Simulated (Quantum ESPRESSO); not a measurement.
# Energy and gap at +3 % biaxial strain: honeycomb CdO, 1 layer

**Set-up.** Quantum ESPRESSO 7.5 driven by ASE, PBE, GBRV ultrasoft, ESM (bc1); atomic heights clamped; cell area 11.640 Å² at zero strain.

| strain (%) | energy (meV a cell) | gap on the mesh (eV) |
| --- | --- | --- |
| −3 | 101.37 | 0.705 |
| −1.5 | 28.33 | 0.748 |
| 0 | 0.00 | 0.775 |
| +1.5 | 9.70 | 0.786 |

To predict: What are energy and gap at +3 %, and how stiff is the sheet?

**Fit.** About zero, E'' = (28.33 + 9.70 − 2 × 0.00)/1.5² = 16.90 meV per %² and E' = (9.70 − 28.33)/3 = −6.21 meV per %. With E = A K ε², where K = (C11 + C22)/2 + C12 (C11 + C12 for a hexagonal sheet), K = 16.90 × 10/(2 × 11.640) × 16.02 = 116 N/m. The parabola gives E(+3 %) = 0.00 + 3 × (−6.21) + 4.5 × 16.90 = 57.4 meV. Continuing the last slope, the gap is 2 × 0.786 − 0.775 = 0.797 eV.

**Check.** E = 51.8 meV and the gap 0.783 eV. The parabola misses by +5.6 meV, too high, since bonds soften under tension. The gap's line misses by +0.014 eV.

**Limits.** Clamped heights stiffen sheets with several planes. Semilocal gap, no spin-orbit coupling.

Run time: 98 s on 2 MPI ranks of Intel Xeon 6975P-C (Granite Rapids), shared host (Quantum ESPRESSO, whole script of 5 runs, PBE, CdO, k-mesh 12×12×1, cutoff 40 Ry).
